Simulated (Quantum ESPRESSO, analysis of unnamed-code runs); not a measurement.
# Vibrations at Be_In in InP (F-43m) from displaced atoms (Quantum ESPRESSO)

Aim: the highest vibrational modes at Be_In in InP (F-43m), charge −1, from forces under small displacements. Model: a cell of 64 host atoms with 1 In taken out and 1 Be put in.

Method: Quantum ESPRESSO plane-wave DFT, PBE, GBRV 1.5 PBE potentials; relaxation and finite-displacement force constants of a defect supercell, in Quantum ESPRESSO 7.5.

### Step 1. Starting point

The cell holds 64 atoms: 31 In, 32 P and 1 Be. Its edges and angles: a = 11.874 Å, b = 11.874 Å, c = 11.874 Å, α = 90.0°, β = 90.0°, γ = 90.0°. It derives from InP. Nearest the centre at fractional (0.500, 0.500, 0.500): Be57 at 0.04 Å, P8 at 2.56 Å, P53 at 2.57 Å, P31 at 2.59 Å, P46 at 2.59 Å, In59 at 4.17 Å, In42 at 4.18 Å, In27 at 4.18 Å. The cell carries charge −1.

The host's cell was relaxed beforehand at this level; the supercell's shortest repeat is 11.9 Å, and it is sampled at the zone centre.

### Step 2. Relaxation

Harmonic modes want a structure without forces; the start is slightly displaced and has no symmetry.

pw.in reads:

```
&CONTROL
  calculation = 'relax'
  prefix = 'pwscf'
  outdir = './tmp'
  pseudo_dir = './pseudo'
  tprnfor = .true.
  disk_io = 'low'
  nstep = 90
  forc_conv_thr = 0.00047
  etot_conv_thr = 0.0001
/
&SYSTEM
  ibrav = 0
  nat = 64
  ntyp = 3
  ecutwfc = 45
  ecutrho = 360
  nbnd = 292
  occupations = 'smearing'
  smearing = 'fd'
  degauss = 0.00073499
  tot_charge = -1
  nosym = .true.
/
&ELECTRONS
  conv_thr = 6d-08
  electron_maxstep = 100
  mixing_beta = 0.5
/
&IONS
  ion_dynamics = 'bfgs'
/
ATOMIC_SPECIES
In   114.8180 in_pbe_v1.4.uspp.F.UPF
P     30.9738 p_pbe_v1.5.uspp.F.UPF
Be     9.0122 be_pbe_v1.4.uspp.F.UPF
CELL_PARAMETERS angstrom
  11.8742398762    0.0000000000    0.0000000000
   0.0000000000    0.0000000000  -11.8742398762
   0.0000000000   11.8742398762    0.0000000000
ATOMIC_POSITIONS crystal
In    -0.0010130309    0.0003137400   -0.0016729816
In     0.0005311227    0.2498614146    0.2514350980
In     0.2493018745   -0.0009458447    0.2490086350
In     0.2520651213    0.2515579886    0.0003445721
P      0.1237894823    0.1247437110    0.3770212061
P      0.1228119001    0.3764694321    0.1248942717
P      0.3742050589    0.1259010851    0.1243835321
P      0.3756990491    0.3757445924    0.3749203074
In     0.0005174704    0.0020755308    0.5010483054
In    -0.0003243114    0.2502187364    0.7487610819
In     0.2483711563    0.0000478587    0.7500261369
In     0.2496155488    0.2505004830    0.4986762186
P      0.1236213910    0.1247160420    0.8732880478
P      0.1235986262    0.3740947787    0.6264783634
P      0.3724762805    0.1263917311    0.6253437637
P      0.3750417592    0.3775118616    0.8750551176
In    -0.0002948684    0.4987847636   -0.0003231239
In    -0.0014924494    0.7513882650    0.2509323231
In     0.2495815005    0.4981699065    0.2489382817
In     0.2507177888    0.7491891064    0.0030718587
P      0.1260674276    0.6257662952    0.3760619832
P      0.1249115374    0.8755009383    0.1267058636
P      0.3752384989    0.6242304141    0.1249731897
P      0.3745390331    0.8746938144    0.3748075306
In     0.0001301428    0.4988684121    0.4989073329
In    -0.0016402918    0.7516200933    0.7484827043
In     0.2512215169    0.5012266508    0.7495444655
In     0.2485649337    0.7513325156    0.5005319892
P      0.1233930615    0.6265117276    0.8757756198
P      0.1245926836    0.8755625649    0.6249914586
P      0.3749316664    0.6256529607    0.6266911906
P      0.3734091944    0.8752586685    0.8726797516
In     0.4995550153    0.0005864518    0.0003348731
In     0.4993953653    0.2506565807    0.2490888060
In     0.7502024046   -0.0001268820    0.2495195237
In     0.7524016534    0.2519909778    0.0006052406
P      0.6271898618    0.1261892297    0.3754393675
P      0.6261458194    0.3757771679    0.1250223033
P      0.8741997270    0.1249392142    0.1237450585
P      0.8763501707    0.3744683987    0.3745893816
In     0.5023693888   -0.0003253122    0.4984656820
In     0.4996128970    0.2512958899    0.7486619066
In     0.7499806912    0.0006715249    0.7505480731
In     0.7500687082    0.2496253723    0.5009123220
P      0.6260973378    0.1243835323    0.8755828528
P      0.6273074749    0.3748364470    0.6257872149
P      0.8758968285    0.1254266018    0.6238389274
P      0.8760020273    0.3730440495    0.8757968342
In     0.5000132299    0.4975401622   -0.0018472691
In     0.5013805846    0.7482620062    0.2486625618
In     0.7500409325    0.5005310074    0.2477085749
In     0.7493571330    0.7510005719    0.0020096210
P      0.6246796207    0.6254787331    0.3746503850
P      0.6238453062    0.8736397386    0.1252767591
P      0.8757882328    0.6264524918    0.1238283472
P      0.8751502920    0.8757960497    0.3741074206
Be     0.4978781447    0.4988420912    0.5024639366
In     0.4987697225    0.7483041183    0.7511472864
In     0.7469814236    0.5004901028    0.7493065517
In     0.7508189002    0.7502910898    0.4998465602
P      0.6249262630    0.6222714290    0.8773411929
P      0.6243370189    0.8715986625    0.6238299327
P      0.8737623486    0.6249537888    0.6242756563
P      0.8756104554    0.8745061024    0.8762999176
K_POINTS gamma
```

Launch:

```sh
> OMP_NUM_THREADS=1 mpirun -n 4 pw.x -in pw.in > pw.out
```

Output:

```text
[shortened: banners, details of potentials and solvers, and blank lines are left out]
     gamma-point specific algorithms are used
     one sub-group per band group will be used
     scalapack distributed-memory algorithm (size of sub-group:  2*  2 procs)
     bravais-lattice index     =            0
     lattice parameter (alat)  =      22.4391  a.u.
     unit-cell volume          =   11298.3248 (a.u.)^3
     number of atoms/cell      =           64
     number of atomic types    =            3
     number of electrons       =       568.00
     number of Kohn-Sham states=          292
     kinetic-energy cutoff     =      45.0000  Ry
     charge density cutoff     =     360.0000  Ry
     scf convergence threshold =      6.0E-08
     mixing beta               =       0.5000
     number of iterations used =            8  plain     mixing
     energy convergence thresh.=      1.0E-04
     force convergence thresh. =      4.7E-04
     Exchange-correlation=  SLA  PW   PBX  PBC
                           (   1   4   3   4   0   0   0)
     nstep                     =           90
     crystal axes: (cart. coord. in units of alat)
               a(1) = (   1.000000   0.000000   0.000000 )
               a(2) = (   0.000000   0.000000  -1.000000 )
               a(3) = (   0.000000   1.000000   0.000000 )
     PseudoPot. # 1 for In read from file:
     in_pbe_v1.4.uspp.F.UPF
     Pseudo is Ultrasoft + core correction, Zval = 13.0
[...]
PseudoPot. # 2 for P  read from file:
     p_pbe_v1.5.uspp.F.UPF
     Pseudo is Ultrasoft + core correction, Zval =  5.0
[...]
PseudoPot. # 3 for Be read from file:
     be_pbe_v1.4.uspp.F.UPF
     Pseudo is Ultrasoft, Zval =  4.0
[...]
atomic species   valence    mass     pseudopotential
     In               13.00   114.81800     In( 1.00)
     P                 5.00    30.97380     P ( 1.00)
     Be                4.00     9.01220     Be( 1.00)
     No symmetry found
     site n.     atom                  positions (alat units)
         1        In     tau(   1) = (  -0.0010130  -0.0016730  -0.0003137  )
         2        In     tau(   2) = (   0.0005311   0.2514351  -0.2498614  )
         3        In     tau(   3) = (   0.2493019   0.2490086   0.0009458  )
         4        In     tau(   4) = (   0.2520651   0.0003446  -0.2515580  )
[...]
number of k points=     1  Fermi-Dirac smearing, width (Ry)=  0.0007
                       cart. coord. in units 2pi/alat
        k(    1) = (   0.0000000   0.0000000   0.0000000), wk =   2.0000000
     Dense  grid:   651820 G-vectors     FFT dimensions: ( 135, 135, 135)
     Smooth grid:   230332 G-vectors     FFT dimensions: (  96,  96,  96)
     starting charge     520.4947, renormalised to     568.0000
     Self-consistent Calculation
     iteration #  1     ecut=    45.00 Ry     beta= 0.50
     total energy              =   -4636.33374424 Ry
     estimated scf accuracy    <      76.99568509 Ry
     iteration #  2     ecut=    45.00 Ry     beta= 0.50
     total energy              =   -4661.91677366 Ry
     estimated scf accuracy    <       6.11023262 Ry
     iteration #  3     ecut=    45.00 Ry     beta= 0.50
     total energy              =   -4662.72998583 Ry
     estimated scf accuracy    <       0.64077401 Ry
[...]
estimated scf accuracy    <       0.00000799 Ry
     iteration # 10     ecut=    45.00 Ry     beta= 0.50
     total energy              =   -4662.87422259 Ry
     estimated scf accuracy    <       0.00000927 Ry
[... 161 further cycles ...]
     iteration #  7     ecut=    45.00 Ry     beta= 0.50
     total energy              =   -4662.96789026 Ry
     estimated scf accuracy    <          2.0E-09 Ry
     iteration #  8     ecut=    45.00 Ry     beta= 0.50
     End of self-consistent calculation
          k = 0.0000 0.0000 0.0000 ( 28778 PWs)   bands (ev):
   -93.2695  -7.9460  -7.9458  -7.9458  -7.9181  -7.9180  -7.9180  -7.9128
    -7.9127  -7.9126  -7.8999  -7.8997  -7.8995  -7.8932  -7.8792  -7.8791
    -7.8790  -7.8756  -7.8755  -7.8734  -7.8732  -7.8731  -7.8710  -7.8644
    -7.8643  -7.8642  -7.8578  -7.8576  -7.8205  -7.7956  -7.7955  -7.7954
[...]
the Fermi energy is     6.6584 ev
!    total energy              =   -4662.96789026 Ry
     estimated scf accuracy    <          1.9E-10 Ry
     smearing contrib. (-TS)   =      -0.00000000 Ry
     internal energy E=F+TS    =   -4662.96789026 Ry
     The total energy is F=E-TS. E is the sum of the following terms:
     one-electron contribution =   -1820.65706915 Ry
     hartree contribution      =    1279.02102755 Ry
     xc contribution           =   -1366.58036164 Ry
     ewald contribution        =   -2754.75148702 Ry
     convergence has been achieved in   8 iterations
     Forces acting on atoms (cartesian axes, Ry/au):
     atom    1 type  1   force =    -0.00005939    0.00005713    0.00008619
     atom    2 type  1   force =     0.00004819   -0.00022360    0.00003954
     atom    3 type  1   force =    -0.00044352   -0.00033220    0.00015132
     atom    4 type  1   force =    -0.00020182    0.00011258    0.00029149
[...]
Total force =     0.002118     Total SCF correction =     0.000051
     Energy error            =      1.3E-05 Ry
     Gradient error          =      4.8E-04 Ry/Bohr
     number of scf cycles    =  18
     number of bfgs steps    =  17
     energy             old  =   -4662.9678771626 Ry
     energy             new  =   -4662.9678902573 Ry
     CASE: energy            _new < energy            _old
     new trust radius        =       0.0024201758 bohr
     new conv_thr            =       0.0000000006 Ry
ATOMIC_POSITIONS (crystal)
In              -0.0000164355       -0.0000041611       -0.0002095079
In               0.0003171786        0.2505824903        0.2505761938
In               0.2507201287        0.0006341354        0.2507080998
In               0.2504901524        0.2509435795        0.0003168482
[...]
Self-consistent Calculation
     iteration #  1     ecut=    45.00 Ry     beta= 0.50
     total energy              =   -4662.96789055 Ry
     estimated scf accuracy    <       0.00001632 Ry
     iteration #  2     ecut=    45.00 Ry     beta= 0.50
     total energy              =   -4662.96789216 Ry
     estimated scf accuracy    <       0.00003798 Ry
     iteration #  3     ecut=    45.00 Ry     beta= 0.50
     total energy              =   -4662.96789809 Ry
     estimated scf accuracy    <       0.00000094 Ry
[...]
estimated scf accuracy    <       0.00000003 Ry
     iteration #  6     ecut=    45.00 Ry     beta= 0.50
     total energy              =   -4662.96789840 Ry
     estimated scf accuracy    <          8.4E-09 Ry
     iteration #  7     ecut=    45.00 Ry     beta= 0.50
     total energy              =   -4662.96789840 Ry
     estimated scf accuracy    <          1.9E-09 Ry
     iteration #  8     ecut=    45.00 Ry     beta= 0.50
     End of self-consistent calculation
          k = 0.0000 0.0000 0.0000 ( 28778 PWs)   bands (ev):
   -93.2673  -7.9459  -7.9458  -7.9457  -7.9181  -7.9180  -7.9180  -7.9127
    -7.9126  -7.9126  -7.8999  -7.8997  -7.8995  -7.8931  -7.8792  -7.8792
    -7.8789  -7.8756  -7.8754  -7.8733  -7.8731  -7.8730  -7.8710  -7.8643
    -7.8641  -7.8641  -7.8577  -7.8575  -7.8207  -7.7956  -7.7956  -7.7955
[...]
the Fermi energy is     6.6581 ev
!    total energy              =   -4662.96789840 Ry
     estimated scf accuracy    <          3.4E-10 Ry
     smearing contrib. (-TS)   =      -0.00000000 Ry
     internal energy E=F+TS    =   -4662.96789840 Ry
     The total energy is F=E-TS. E is the sum of the following terms:
     one-electron contribution =   -1820.62558272 Ry
     hartree contribution      =    1279.00544374 Ry
     xc contribution           =   -1366.58026996 Ry
     ewald contribution        =   -2754.76748945 Ry
     convergence has been achieved in   8 iterations
     Forces acting on atoms (cartesian axes, Ry/au):
     atom    1 type  1   force =     0.00001774    0.00014091    0.00005282
     atom    2 type  1   force =    -0.00002587   -0.00023113    0.00010148
     atom    3 type  1   force =    -0.00038583   -0.00017214    0.00008833
     atom    4 type  1   force =    -0.00030783   -0.00003422    0.00023026
[...]
Total force =     0.001780     Total SCF correction =     0.000079
     Energy error            =      8.1E-06 Ry
     Gradient error          =      3.9E-04 Ry/Bohr
     bfgs converged in  19 scf cycles and  18 bfgs steps
     (criteria: energy <  1.0E-04 Ry, force <  4.7E-04 Ry/Bohr)
     End of BFGS Geometry Optimization
     Final energy             =   -4662.9678984000 Ry
Begin final coordinates
ATOMIC_POSITIONS (crystal)
In              -0.0000164355       -0.0000041611       -0.0002095079
In               0.0003171786        0.2505824903        0.2505761938
In               0.2507201287        0.0006341354        0.2507080998
In               0.2504901524        0.2509435795        0.0003168482
[...]
End final coordinates
   JOB DONE.
```

Wall time 41 min (4 MPI ranks of Arm Neoverse V1, shared host); peak memory 3.8 GiB.

The steps of the relaxation:

```csv
step,energy less that of the first step (eV)
0,0.0000
1,-0.2422
2,-0.4603
3,-0.7200
4,-0.9854
5,-1.1283
6,-1.1629
7,-1.1940
8,-1.2297
9,-1.2589
10,-1.2644
11,-1.2675
12,-1.2707
13,-1.2729
14,-1.2733
15,-1.2738
16,-1.2742
17,-1.2744
18,-1.2745
```

The atoms that moved most (Å):

| atom | dx | dy | dz | length |
| --- | --- | --- | --- | --- |
| P46 | -0.203 | -0.182 | -0.176 | 0.325 |
| P31 | 0.172 | -0.192 | 0.179 | 0.314 |
| P53 | -0.170 | 0.177 | 0.179 | 0.304 |
| P8 | 0.164 | 0.174 | -0.166 | 0.291 |
| In28 | 0.091 | 0.019 | 0.086 | 0.127 |
| In51 | -0.074 | 0.100 | -0.019 | 0.126 |
| In60 | -0.086 | -0.023 | 0.077 | 0.117 |
| In19 | 0.077 | 0.087 | 0.002 | 0.116 |

First to last step the energy falls by 1.275 eV; the largest move, 0.32 Å, is that of P46.

### Step 3. Displaced atoms

Forces at +u and −u give one row of force constants by a central difference; the threshold is tighter, since small differences of forces are read.

5 atoms, the light atom and those nearest to it (P8, P31, P46, P53 and Be57) are moved by ±0.015 Å along x, y and z, one at a time: 30 runs. The first:

pw.in reads:

```
&CONTROL
  calculation = 'scf'
  prefix = 'pwscf'
  outdir = './tmp'
  pseudo_dir = './pseudo'
  tprnfor = .true.
  disk_io = 'low'
/
&SYSTEM
  ibrav = 0
  nat = 64
  ntyp = 3
  ecutwfc = 45
  ecutrho = 360
  nbnd = 292
  occupations = 'smearing'
  smearing = 'fd'
  degauss = 0.00073499
  tot_charge = -1
  nosym = .true.
/
&ELECTRONS
  conv_thr = 1d-09
  electron_maxstep = 100
  mixing_beta = 0.5
  startingpot = 'file'
  startingwfc = 'file'
/
ATOMIC_SPECIES
In   114.8180 in_pbe_v1.4.uspp.F.UPF
P     30.9738 p_pbe_v1.5.uspp.F.UPF
Be     9.0122 be_pbe_v1.4.uspp.F.UPF
CELL_PARAMETERS angstrom
  11.8742398762    0.0000000000    0.0000000000
   0.0000000000    0.0000000000  -11.8742398762
   0.0000000000   11.8742398762    0.0000000000
ATOMIC_POSITIONS crystal
In    -0.0000164355   -0.0000041611   -0.0002095079
In     0.0003171786    0.2505824903    0.2505761938
[... 5 atom lines left out ...]
P      0.3907346290    0.3897078842    0.3895832067
[... 22 atom lines left out ...]
P      0.3893951618    0.6105704078    0.6105099101
[... 12 atom lines left out ...]
In     0.7436707375    0.2565186256    0.5019549333
[... 1 atom line left out ...]
P      0.6102017898    0.3896541299    0.6104538770
[... 6 atom lines left out ...]
P      0.6103591187    0.6103630747    0.3895538418
[... 3 atom lines left out ...]
Be     0.4998222063    0.5000800069    0.5000435888
[... 6 atom lines left out ...]
P      0.8744147799    0.8748636322    0.8746756991
K_POINTS gamma
```

Output:

```text
[shortened: banners, details of potentials and solvers, and blank lines are left out]
[banner, memory and clock lines left out]
     gamma-point specific algorithms are used
     one sub-group per band group will be used
     bravais-lattice index     =            0
     lattice parameter (alat)  =      22.4391  a.u.
     unit-cell volume          =   11298.3248 (a.u.)^3
     number of atoms/cell      =           64
     number of atomic types    =            3
     number of electrons       =       568.00
     number of Kohn-Sham states=          292
     kinetic-energy cutoff     =      45.0000  Ry
     charge density cutoff     =     360.0000  Ry
     scf convergence threshold =      1.0E-09
     mixing beta               =       0.5000
     number of iterations used =            8  plain     mixing
     Exchange-correlation=  SLA  PW   PBX  PBC
                           (   1   4   3   4   0   0   0)
     crystal axes: (cart. coord. in units of alat)
[...]
The initial density is read from file :
     ./tmp/pwscf.save/charge-density
     Self-consistent Calculation
     iteration #  1     ecut=    45.00 Ry     beta= 0.50
     total energy              =   -4662.96544040 Ry
     estimated scf accuracy    <       0.00670057 Ry
     iteration #  2     ecut=    45.00 Ry     beta= 0.50
[...]
total energy              =   -4662.96782599 Ry
     estimated scf accuracy    <          2.6E-09 Ry
     iteration # 11     ecut=    45.00 Ry     beta= 0.50
[...]
k = 0.0000 0.0000 0.0000 ( 28778 PWs)   bands (ev):
   -93.2557  -7.9461  -7.9460  -7.9458  -7.9185  -7.9184  -7.9182  -7.9130
[...]
the Fermi energy is     6.6583 ev
!    total energy              =   -4662.96782599 Ry
     estimated scf accuracy    <          8.0E-10 Ry
[...]
convergence has been achieved in  11 iterations
     Forces acting on atoms (cartesian axes, Ry/au):
     atom    1 type  1   force =    -0.00000749    0.00014543    0.00004665
[...]
Total force =     0.006139     Total SCF correction =     0.000097
```

It took 2.2 min on 4 MPI ranks; peak memory 3.9 GiB; 8.9 min of CPU time.

Force on Be57 when it is itself moved (eV/Å):

```
move       Fx       Fy       Fz
  −x   0.0843   0.0007  -0.0011
  +x  -0.0817   0.0003  -0.0010
  −y   0.0014   0.0836  -0.0011
  +y   0.0010  -0.0827  -0.0011
  −z   0.0012   0.0005   0.0820
  +z   0.0013   0.0004  -0.0842
```

The 30 runs took 70 min together.

### Step 4. The modes

The force constants among the moved atoms are symmetrised, corrected on the diagonal by the sum over all atoms, weighted by the masses and diagonalised.

Frequencies (cm⁻¹): 213, 213, 214, 267, 267, 268, 286, 286, 286, 286, 286, 288, 436, 436, 437.

The highest, neighbours within 1.3 cm⁻¹ together:

```
mode (cm⁻¹)  modes  mostly on  share
        436      3       Be57   0.84
        288      1  4 P atoms   1.00
        286      5  4 P atoms   1.00
        268      3  4 P atoms   1.00
```

### Step 5. Results

```yaml
atoms_displaced: 5
highest_modes: 436 (3 modes), 288, 286 (5 modes), 268 (3 modes) cm⁻¹
highest_mode_lies_on: Be57, share 0.84
```

**Reading.** The highest mode lies at 436 cm⁻¹, with a share of 0.84 on Be57. In the relaxed cell the nearest neighbours of Be57 are P8 at 2.27 Å, P46 at 2.27 Å and P53 at 2.27 Å. The host's spectrum isn't part of this session; modes inside it are discrete here only because the other atoms are held. The runs told in this session's steps took 1.8 h of wall time together, on 4 MPI ranks. Limits: harmonic modes at zero temperature, one cell at the zone centre, and PBE's own bond lengths, which move frequencies by a few per cent; hydrogen in a bridge or a short hydrogen bond is strongly anharmonic, and modes on the outer displaced atoms depend on the cut.

[Logs are printed without paths, hosts, clocks, repeated set-up lines and the standing remarks that a program may print on its own settings, such as how far it seeks lower states.]

[Hosts, paths, dates, database ids (printed as entryN), source tags and the programs' standing remarks are cut or masked in the printed files.]
